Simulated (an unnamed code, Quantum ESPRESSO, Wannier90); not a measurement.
# straight Re chain, spacing 2.25 Å: Wannier functions and conductance, part 4 of 6

Wanted: localised orbitals and the quantum conductance of this wire: straight Re chain, spacing 2.25 Å.

Quantum ESPRESSO 7.5 and Wannier90 3.1.0; plane-wave DFT, PBEsol, GBRV ultrasoft pseudopotentials; cross-check by the unnamed code with PAW datasets.

So far. Step 2 (Ground state): The run needed 12 iterations to bring the estimated error under 1e-07 Ry. Step 6 (Wannier functions and transport, with dis_win_max − E_F …): The outer window must hold at least num_wann states at every k: widen it, with enough bands computed to fill it.

## (9) Localisation, bands and conductance

Level of this step: maximally localised Wannier functions and ballistic conductance; plane-wave DFT, PBEsol, GBRV ultrasoft pseudopotentials (Wannier90).

After disentangling and localising, transport_mode = bulk builds principal layers from hoppings within dist_cutoff and counts open channels.

Contents of wan.win:

```
num_wann = 9
num_bands = 36
num_iter = 200
num_print_cycles = 20
conv_tol = 1e-8
conv_window = 5
guiding_centres = true
dis_num_iter = 1500
dis_conv_tol = 1e-8
dis_win_min = -13.0516
dis_win_max = 17.9484
dis_froz_max = -0.5516
search_shells = 120
fermi_energy = -2.0516

transport = true
transport_mode = bulk
one_dim_axis = z
dist_cutoff = 17.9
dist_cutoff_mode = one_dim
tran_win_min = -4.0
tran_win_max = 2.0
tran_energy_step = 0.02

bands_plot = true
bands_num_points = 96
begin kpoint_path
G 0.0 0.0 0.0 Z 0.0 0.0 0.5
end kpoint_path

begin projections
Re:s;p;d
end projections

begin unit_cell_cart
ang
  8.0000000000 0.0000000000 0.0000000000
  0.0000000000 8.0000000000 0.0000000000
  0.0000000000 0.0000000000 2.2500000000
end unit_cell_cart

begin atoms_frac
  Re 0.0000000000 0.0000000000 0.0000000000
end atoms_frac

mp_grid = 1 1 16
begin kpoints
  0.0 0.0 0.0000000000
  0.0 0.0 0.0625000000
  0.0 0.0 0.1250000000
  0.0 0.0 0.1875000000
  0.0 0.0 0.2500000000
  0.0 0.0 0.3125000000
  0.0 0.0 0.3750000000
  0.0 0.0 0.4375000000
  0.0 0.0 0.5000000000
  0.0 0.0 0.5625000000
  0.0 0.0 0.6250000000
  0.0 0.0 0.6875000000
  0.0 0.0 0.7500000000
  0.0 0.0 0.8125000000
  0.0 0.0 0.8750000000
  0.0 0.0 0.9375000000
end kpoints
```

Launch:

```console
> OMP_NUM_THREADS=1 wannier90.x wan > wan.run.log
```

Output:

```text
[banner, memory and clock lines left out]
+---------------------------------------------------+
             |                                                   |
             |                   WANNIER90                       |
             |                                                   |
             +---------------------------------------------------+
             |                                                   |
             |        Welcome to the Maximally-Localized         |
             |        Generalized Wannier Functions code         |
             |                             |
             |                                                   |
             |                                                   |
             |  Wannier90 Developer Group:                       |
             |    Giovanni Pizzi    (EPFL)                       |
             |    Valerio Vitale    (Cambridge)                  |
             |    David Vanderbilt  (Rutgers University)         |
             |    Nicola Marzari    (EPFL)                       |
             |    Ivo Souza         (Universidad del Pais Vasco) |
             |    Arash A. Mostofi  (Imperial College London)    |
             |    Jonathan R. Yates (University of Oxford)       |
             |                                                   |
             |  For the full list of Wannier90 3.x authors,      |
             |  please check the code documentation and the      |
             |  README on the GitHub page of the code            |
             |                                                   |
             |                                                   |
             |                                                   |
             |  [ref] "Wannier90 as a community code:            |
             |        new features and applications",            |
             |        165902 (2020).                             |
             |            |
             |                                                   |
             |  in any publications arising from the use of      |
             |                                                   |
             |  [ref] "Maximally Localized Generalised Wannier   |
             |         Functions for Composite Energy Bands"     |
             |         N. Marzari and D. Vanderbilt              |
             |         Phys. Rev. B 56 12847 (1997)              |
             |                                                   |
             |  [ref] "Maximally Localized Wannier Functions     |
             |         for Entangled Energy Bands"               |
             |         I. Souza, N. Marzari and D. Vanderbilt    |
             |         Phys. Rev. B 65 035109 (2001)             |
             |                                                   |
             |                                                   |
             | Copyright (c) 1996-2020                           |
             |        The Wannier90 Developer Group and          |
             |        individual contributors                    |
             |                                                   |
             |      Release: 3.1.0        5th March    2020      |
             |                                                   |
             | This program is free software; you can            |
             | redistribute it and/or modify it under the terms  |
             | of the GNU General Public License as published by |
             | the Free Software Foundation; either version 2 of |
             | the License, or (at your option) any later version|
             |                                                   |
             | This program is distributed in the hope that it   |
             | will be useful, but WITHOUT ANY WARRANTY; without |
             | even the implied warranty of MERCHANTABILITY or   |
             | FITNESS FOR A PARTICULAR PURPOSE. See the GNU     |
             | General Public License for more details.          |
             |                                                   |
             | You should have received a copy of the GNU General|
             | Public License along with this program; if not,   |
             | write to the Free Software Foundation, Inc.,      |
             | 675 Mass Ave, Cambridge, MA 02139, USA.           |
             |                                                   |
             +---------------------------------------------------+
             +---------------------------------------------------+

 ******************************************************************************
 * -> Using CODATA 2006 constant values                                       *
 *    (                      *
 * -> Using Bohr value from CODATA                                            *
 ******************************************************************************

 Running in serial (with parallel executable)

                                    ------
                                    SYSTEM
                                    ------

                              Lattice Vectors (Ang)
                    a_1     8.000000   0.000000   0.000000
                    a_2     0.000000   8.000000   0.000000
                    a_3     0.000000   0.000000   2.250000

                   Unit Cell Volume:     144.00000  (Ang^3)

                        Reciprocal-Space Vectors (Ang^-1)
                    b_1     0.785398   0.000000   0.000000
                    b_2     0.000000   0.785398   0.000000
                    b_3     0.000000   0.000000   2.792527

 *----------------------------------------------------------------------------*
 |   Site       Fractional Coordinate          Cartesian Coordinate (Ang)     |
 +----------------------------------------------------------------------------+
 | Re   1   0.00000   0.00000   0.00000   |    0.00000   0.00000   0.00000    |
 *----------------------------------------------------------------------------*
                                ------------
                                K-POINT GRID
                                ------------

             Grid size =  1 x  1 x 16      Total points =   16

 *---------------------------------- MAIN ------------------------------------*
 |  Number of Wannier Functions               :                 9             |
 |  Number of Objective Wannier Functions     :                 9             |
 |  Number of input Bloch states              :                36             |
 |  Output verbosity (1=low, 5=high)          :                 1             |
[...]
Sum of centres and spreads ( -0.300277, -1.324787, -3.375435 )    13.25266054

     40    -0.928E-02     0.2835512609       13.2526605367       3.71  <-- CONV
        O_D=      0.0587318 O_OD=      2.6367488 O_TOT=     13.2526605 <-- SPRD
 Delta: O_D=  0.3085589E-03 O_OD= -0.9585448E-02 O_TOT= -0.9276889E-02 <-- DLTA
 Cycle:     60
[...]
Sum of centres and spreads ( -0.356602, -1.333551, -3.375357 )    13.17159789

     60    -0.132E-02     0.1051287990       13.1715978946       3.73  <-- CONV
        O_D=      0.0547330 O_OD=      2.5596849 O_TOT=     13.1715979 <-- SPRD
 Delta: O_D= -0.1329507E-03 O_OD= -0.1188926E-02 O_TOT= -0.1321877E-02 <-- DLTA
 Cycle:     80
[...]
Sum of centres and spreads ( -0.381344, -1.340352, -3.375328 )    13.12839131

     80    -0.397E-02     0.1936638022       13.1283913128       3.75  <-- CONV
        O_D=      0.0527456 O_OD=      2.5184657 O_TOT=     13.1283913 <-- SPRD
 Delta: O_D= -0.5011876E-04 O_OD= -0.3920722E-02 O_TOT= -0.3970840E-02 <-- DLTA
 Cycle:    100
[...]
Sum of centres and spreads ( -0.418879, -1.351303, -3.375330 )    13.04058133

    100    -0.535E-02     0.2014929734       13.0405813336       3.78  <-- CONV
        O_D=      0.0531058 O_OD=      2.4302956 O_TOT=     13.0405813 <-- SPRD
 Delta: O_D=  0.5881411E-03 O_OD= -0.5933578E-02 O_TOT= -0.5345437E-02 <-- DLTA

 Writing checkpoint file wan.chk... done

 Cycle:    120
[...]
Sum of centres and spreads ( -0.454857, -1.363107, -3.375391 )    12.95066200

    120    -0.203E-02     0.1320568179       12.9506620004       3.80  <-- CONV
        O_D=      0.0532363 O_OD=      2.3402457 O_TOT=     12.9506620 <-- SPRD
 Delta: O_D=  0.1747664E-03 O_OD= -0.2209007E-02 O_TOT= -0.2034241E-02 <-- DLTA
 Cycle:    140
[...]
Sum of centres and spreads ( -0.467995, -1.367888, -3.375338 )    12.91940376

    140    -0.947E-03     0.0943295967       12.9194037576       3.82  <-- CONV
        O_D=      0.0525991 O_OD=      2.3096247 O_TOT=     12.9194038 <-- SPRD
 Delta: O_D= -0.4275498E-04 O_OD= -0.9045534E-03 O_TOT= -0.9473084E-03 <-- DLTA
 Cycle:    160
[...]
Sum of centres and spreads ( -0.471944, -1.369623, -3.375346 )    12.91232234

    160    -0.183E-03     0.0381924330       12.9123223433       3.85  <-- CONV
        O_D=      0.0522478 O_OD=      2.3028946 O_TOT=     12.9123223 <-- SPRD
 Delta: O_D= -0.9313117E-05 O_OD= -0.1739553E-03 O_TOT= -0.1832685E-03 <-- DLTA
 Cycle:    180
[...]
Sum of centres and spreads ( -0.473286, -1.370443, -3.375357 )    12.91046593

    180    -0.331E-04     0.0166709454       12.9104659275       3.87  <-- CONV
        O_D=      0.0520908 O_OD=      2.3011951 O_TOT=     12.9104659 <-- SPRD
 Delta: O_D= -0.1106788E-05 O_OD= -0.3198438E-04 O_TOT= -0.3309117E-04 <-- DLTA
 Cycle:    200
[...]
Sum of centres and spreads ( -0.473677, -1.370758, -3.375349 )    12.90991143

    200    -0.222E-04     0.0144760901       12.9099114320       3.89  <-- CONV
        O_D=      0.0519402 O_OD=      2.3007913 O_TOT=     12.9099114 <-- SPRD
 Delta: O_D= -0.5127860E-05 O_OD= -0.1710058E-04 O_TOT= -0.2222844E-04 <-- DLTA

 Writing checkpoint file wan.chk... done

 Final State
[...]
WF centre and spread    2  ( -0.655447, -2.123072, -4.500265 )     2.00316281
  WF centre and spread    3  (  0.994270, -0.050548,  0.000037 )     1.50069883
  WF centre and spread    4  (  0.067844,  1.232023,  0.000055 )     1.65625504
  WF centre and spread    5  ( -0.056200, -0.254074,  0.002550 )     1.23688640
  WF centre and spread    6  (  0.028106, -0.001610, -0.000212 )     1.05394184
  WF centre and spread    7  ( -0.004776,  0.064160, -0.002690 )     1.08226327
  WF centre and spread    8  ( -0.850420,  0.108052,  0.000134 )     1.46381604
  WF centre and spread    9  (  0.099895, -0.067129,  0.000016 )     1.15282722
  Sum of centres and spreads ( -0.473677, -1.370758, -3.375349 )    12.90991143

         Spreads (Ang^2)       Omega I      =    10.557179980
        ================       Omega D      =     0.051940166
                               Omega OD     =     2.300791286
    Final Spread (Ang^2)       Omega Total  =    12.909911432

 Writing checkpoint file wan.chk... done

 *---------------------------------------------------------------------------*
 |                               PLOTTING                                    |
 *---------------------------------------------------------------------------*

 Translated centres
    translation centre in fractional coordinate:  0.000000  0.000000  0.000000
  WF centre     1  ( -0.096949, -0.278560, -1.124974 )
  WF centre     2  ( -0.655447, -2.123072, -0.000265 )
  WF centre     3  (  0.994270, -0.050548,  0.000037 )
  WF centre     4  (  0.067844,  1.232023,  0.000055 )
  WF centre     5  ( -0.056200, -0.254074,  0.002550 )
  WF centre     6  (  0.028106, -0.001610, -0.000212 )
  WF centre     7  ( -0.004776,  0.064160, -0.002690 )
  WF centre     8  ( -0.850420,  0.108052,  0.000134 )
  WF centre     9  (  0.099895, -0.067129,  0.000016 )

 Calculating interpolated band-structure

 *---------------------------------------------------------------------------*
 |                              TRANSPORT                                    |
 *---------------------------------------------------------------------------*

 Calculation of Quantum Conductance and DoS: bulk mode

 Maximum imaginary part of the real-space Hamiltonian:     0.038449

     Maximum real part of the real-space Hamiltonian at each lattice point
            Lattice point R           Max |H_ij(R)|
                  -9                     0.000000
                  -8                     0.001823
                  -7                     0.007985
                  -6                     0.002156
                  -5                     0.010865
                  -4                     0.024076
                  -3                     0.075565
                  -2                     0.389432
                  -1                     2.450486
                   0                     5.963503
                   1                     2.450486
                   2                     0.389432
                   3                     0.075565
                   4                     0.024076
                   5                     0.010865
                   6                     0.002156
                   7                     0.007985
                   8                     0.001823
                   9                     0.000000

 Number of unit cells inside the principal layer:     8
 Number of Wannier Functions inside the principal layer:    72

 Calculating quantum conductance and density of states... done

 All done: wannier90 exiting
[key lines of the parts left out:]
|  Fermi energy (eV)                         :            -2.052             |
```

This step gave:

- lead channels at the Fermi level, one spin: 6.000
- total spread: 12.91 Å²
- gauge-invariant spread: 10.56 Å²
- largest misfit to plane-wave levels between mesh points, inside the frozen window: 0.01724 eV

Per spin. The quantum conductance of the perfect wire, open channels by energy, zero at the Fermi level:

energy (eV), quantum conductance of the perfect wire, open channels and a bar from the least value:
```
  -4.0000       1.00 
  -3.7600       3.00 ############
  -3.5000       3.00 ############
  -3.2600       3.00 ############
  -3.0000       3.00 ############
  -2.7600       3.00 ############
  -2.5000       3.00 ############
  -2.2600       4.00 ##################
  -2.0000       4.00 ##################
  -1.7600       4.00 ##################
  -1.5000       4.00 ##################
  -1.2600       4.00 ##################
  -1.0200       6.00 ##############################
  -0.7600       6.00 ##############################
  -0.5000       6.00 ##############################
  -0.2600       6.00 ##############################
   0.0000       6.00 ##############################
   0.2400       6.00 ##############################
   0.5000       6.00 ##############################
   0.7400       6.00 ##############################
   1.0000       6.00 ##############################
   1.2400       4.00 ##################
   1.5000       4.00 ##################
   1.7400       4.00 ##################
   2.0000       3.00 ############
```

Wannier functions:

| no. | x (Å) | y (Å) | z (Å) | spread (Å²) |
| --- | --- | --- | --- | --- |
| 1 | -0.09695 | -0.2786 | 1.125 | 1.76 |
| 2 | -0.6554 | -2.123 | -4.5 | 2.003 |
| 3 | 0.9943 | -0.05055 | 3.70e-5 | 1.501 |
| 4 | 0.06784 | 1.232 | 5.50e-5 | 1.656 |
| 5 | -0.0562 | -0.2541 | 0.00255 | 1.237 |
| 6 | 0.02811 | -0.00161 | -2.12e-4 | 1.054 |
| 7 | -0.004776 | 0.06416 | -0.00269 | 1.082 |
| 8 | -0.8504 | 0.1081 | 1.34e-4 | 1.464 |
| 9 | 0.09989 | -0.06713 | 1.60e-5 | 1.153 |

The electronic bands at the labelled points (eV, zero at the Fermi level; # counts the bands kept):

```csv
point,#1,#2,#3,#4,#5,#6,#7,#8
Γ,-6.13,-2.36,-1.19,-1.18,2.51,2.71,4.72,4.72
halfway,-1.26,-1.26,-0.89,-0.20,-0.19,-0.17,6.39,7.06
Z,-3.94,-3.94,1.05,1.06,1.99,6.81,9.99,10.15
```

The electronic bands as a text plot (rows in eV, shown from -6.1 to 8.0 only):

```
    7.7 |                               *******
    7.1 |                          *********
    6.5 |                     ***** ****                  *******
    5.9 |               ************                   ***
    5.4 |       **************                      ***
    4.8 |*************                            **
    4.2 |                                       **
    3.6 |                                      *
    3.0 |*                                   **
    2.4 |********                          **
    1.8 |       *****                     *              ********
    1.2 |            ***                **          ***** *******
    0.6 |               ****          **     *************
    0.1 |                   ***     ***********
   -0.5 |                ******************
   -1.1 |****************     ********
   -1.7 |             ********  **    ***
   -2.3 |*************        **         ****
   -2.9 |                   **               ******
   -3.5 |                 **                       *******
   -4.1 |               **                                *******
   -4.7 |            ***
   -5.2 |        ****
   -5.8 |********
         Γ                                                      Z
```

Bands and channels are those of the Wannier model: bands that were not projected, and all outside the frozen window, are missing or only approximate.

Disentanglement stopped at its cap on iterations, so these spreads are not final.

At least 1 of the functions sits far from every atom, off the bonds: the outer window has let in states of the vacuum, so the basis is not the atomic one that was projected.

## (10) Neighbour list from wannier90 -pp, with dis_num_iter = 10

A sensitivity test on the input.

wan_w.win, as its differences from the input of step 9:

```diff
@@ -7,3 +7,3 @@
 guiding_centres = true
-dis_num_iter = 1500
+dis_num_iter = 10
 dis_conv_tol = 1e-8
```

Launch:

```console
> OMP_NUM_THREADS=1 wannier90.x -pp wan_w > wan_w.pp.log
```

## (11) Overlaps and projections

The same post-processing, on the changed run.

Contents of wan_w.p2w.in:

```
&inputpp
  prefix = 'nscf'
  outdir = './out'
  seedname = 'wan_w'
  write_mmn = .true.
  write_amn = .true.
  write_unk = .false.
/
```

Launch:

```console
> OMP_NUM_THREADS=1 mpirun -n 4 pw2wannier90.x -in wan_w.p2w.in > wan_w.p2w.out
```

[end of part 4 of 6]

[Logs are printed without paths, hosts, clocks, repeated set-up lines and the standing remarks that a program may print on its own settings, such as how far it seeks lower states.]

[Hosts, paths, dates, database ids (printed as entryN), source tags and the programs' standing remarks are cut or masked in the printed files.]

[Maps of the electrostatic potential energy from the unnamed code leave out the sawtooth potential of an applied field or a dipole correction, so their vacuum need not be flat; planar profiles and work functions include it.]
